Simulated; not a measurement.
**What do other settings change for random alloy of the diamond Si-Ge line, x = 0.625 (64 atoms)?**

The cell holds 64 atoms: 40 Ge and 24 Si. Cell: a = 11.302 Å, b = 11.302 Å, c = 11.302 Å, α = 90.0°, β = 90.0°, γ = 90.0°. It derives from Si and Ge. Diamond Si-Ge: 64 atoms, 40 of 64 Si sites given to Ge at random, cell and internal coordinates interpolated linearly between the end members (Vegard's rule); not relaxed, displaced by a Gaussian of 0.02 Å. Lattice constants are starting values near those of PBE.

Geometry: as built.

Reference run: Kohn-Sham DFT, PBE, PAW (set soft_2), plane waves, cutoff 420 eV, Γ point, gaussian smearing of 0.05 eV.

* r.m.s. force component: 0.3728 eV/Å
* pressure: -0.1141 GPa
* gap (highest filled to lowest empty level): 0.4063 eV
* SCF cycles: 9
* time: 25 s on 4 threads of Arm Neoverse V1, shared host

**Question.** The same geometry is run again with each of these changes. How far do the results move, and how long does each run take?
- support functions low
- functional r2SCAN (500 eV)
- own harder PAW set (820 eV)
- functional BLYP
- accuracy high
- functional revPBE
- cutoff 250 eV
- cutoff 300 eV

Each row is set against the plane-wave reference (Kohn-Sham DFT, PBE, PAW (set soft_2), plane waves; r.m.s. force component 0.373 eV/Å). Energies are set beside the reference only for runs with its functional, potentials and electron count. The program adds a Pulay correction for the finite basis to its stress, so pressure follows the cutoff otherwise than in a code without one. Times are for 4 threads of Arm Neoverse V1, shared host. The reference's time includes ELF and grids, which some other runs skip.

| run | Δ force, r.m.s. (meV/Å) | share of r.m.s. force (%) | Δ energy (meV/atom) | Δ pressure (GPa) | Δ gap (eV) | cycles | time | host memory (GiB) |
| --- | --- | --- | --- | --- | --- | --- | --- | --- |
| reference | - | - | - | - | - | 9 | 25 s | 1.8 |
| support functions low | 0.267 | 0.0716 | -0.919 | 0.0068 | -1.0e-4 | 10 | 1.9 min | 2.7 |
| functional r2SCAN (500 eV) | 28.3 | 7.59 | - | -2.40 | 0.274 | 8 | 61 s | 4.2 |
| own harder PAW set (820 eV) | 0.42 | 0.113 | - | -0.0025 | 0.0036 | 12 | 77 s | 4.2 |
| functional BLYP | 22.2 | 5.94 | - | 3.12 | -0.0059 | 9 | 24 s | 1.9 |
| accuracy high | 0.004 | 0.0011 | 0 | 0 | 0 | 11 | 26 s | 2.0 |
| functional revPBE | 9.54 | 2.56 | - | 1.24 | 0.063 | 9 | 23 s | 1.9 |
| cutoff 250 eV | 18.3 | 4.92 | 760 | 0.073 | -0.0173 | 11 | 13 s | 1.0 |
| cutoff 300 eV | 4.18 | 1.12 | 86.3 | -0.0218 | -0.0035 | 10 | 16 s | 1.2 |

Among the changes of functional, dispersion, potentials or spin set against this reference, functional r2SCAN (500 eV) moves the forces most, by 28 meV/Å r.m.s. (7.6 %). Among numerical settings the force difference runs from 0.004 meV/Å (accuracy high) to 18 meV/Å (cutoff 250 eV). At 64 atoms the run with support functions low takes roughly 4.6 times the time of plane waves (whose run also made extra analyses, so the like-for-like ratio is larger), in 10 SCF cycles against 9. Differences between support functions and plane waves include what basis error the plane-wave run still has. 

[Hosts, paths, dates, database ids (printed as entryN), source tags and the programs' standing remarks are cut or masked in the printed files.]
